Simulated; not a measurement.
## TlS4Br (built on the sites of a database entry of TlClO4), mode at q = (0, -0.5, -0.5) of 309.8i cm⁻¹, pattern of space group no. 31: energy from the parent against largest atomic shift, fitted and tested on a withheld row

System: TlS4Br (built on the sites of a database entry of TlClO4), mode at q = (0, -0.5, -0.5) of 309.8i cm⁻¹, pattern of space group no. 31, 2 Tl, 2 Br and 8 S in the cell. Cell as run: a = 6.617, b = 6.617, c = 9.357 Å, angles 90.0, 90.0, 90.0°, 12 atoms. From the study “TlS4Br (built on the sites of a database entry of TlClO4): following an unstable mode”.

Method: DFT PBEsol, scalar-relativistic, plane waves, PAW. Settings shared by all rows: cutoff 420 eV, Methfessel-Paxton occupations, smearing width 0.2 eV. Each path keeps the symmetry of its pattern, so a lower phase may lie along a pattern not tried. Spin-orbit coupling is left out, which can matter for the heavy elements here. A phonon run warned that its eigensolver left some bands unconverged in a pass. The starting cell was built on a prototype and not taken from a measurement, so the phase need not exist.

The table, with one value held back:

```
largest atomic shift (Å)  energy from the parent (meV/atom)
                       0                                0.0
                    0.04                                  ?
                    0.08                              -15.8
                    0.14                              -46.0
                    0.22                              -98.9
                    0.32                             -156.3
                    0.45                             -151.3
                     0.6                               84.1
```

What energy from the parent should the row at largest atomic shift = 0.04 Å hold? Fit a suitable law to the other rows.

**Law.** Measured from the parent, where it is zero, the energy is expanded in even powers of the amplitude, as for a mode whose two signs are alike. In symbols, E = c2 u² + c4 u⁴ + c6 u⁶, with energy from the parent in meV/atom.

**Fit.** Least squares on 6 rows gives c2 = -2490.69, c4 = 9974.83 and c6 = -6688.06.

```
largest atomic shift (Å)  computed      fit  computed − fit
                    0.08     -15.8   -15.53           -0.27
                    0.14     -46.0   -45.04           -0.96
                    0.22     -98.9   -97.94           -0.96
                    0.32    -156.3  -157.63            1.33
                    0.45    -151.3  -150.87           -0.43
                     0.6      84.1    84.05            0.05
```

The quadratic term is negative, so the parent is unstable along this mode; the fit's minimum lies at u = 0.383 Å, 172 meV/atom down.

**Prediction.** At largest atomic shift = 0.04 Å the law predicts -3.96 meV/atom. The computed value is -4.0 meV/atom, within one unit of its last digit of the prediction. The row lies between zero, where the law vanishes, and the first fitted row, so this is an interpolation. The miss is of the size of the rounding of the printed values.

Measured cost of this study's runs, whether or not they are used above (PBEsol, TlS4Br, cutoff 420 eV), all on 8 threads of Intel Xeon Platinum 8488C (Sapphire Rapids), shared host:

| run | atoms | k-mesh | q-mesh | runs | wall time |
| --- | --- | --- | --- | --- | --- |
| SCF | 6 | 4×4×4 | – | 1 | 0.6 s |
| cell relaxation | 6 | 4×4×4 | – | 1 | 4.3 s |
| cell relaxation | 6 | 8×8×8 | – | 2 | 4.4 to 5.7 s each |
| DFPT phonons | 6 | 8×8×8 | – | 1 | 36 s |
| DFPT phonons | 6 | 8×8×8 | 2×2×2 | 1 | 1.9 min |
| SCF | 12 | 9×9×9 | – | 8 | 14 to 16 s each |
| cell relaxation | 12 | 9×9×9 | – | 1 | 8.6 min |
| SCF | 12 | 6×6×4 | – | 8 | 4.9 to 18 s each |

[Logs are printed without paths, hosts, clocks, repeated set-up lines and the standing remarks that a program may print on its own settings, such as how far it seeks lower states.]

[Hosts, paths, dates, database ids (printed as entryN), source tags and the programs' standing remarks are cut or masked in the printed files.]
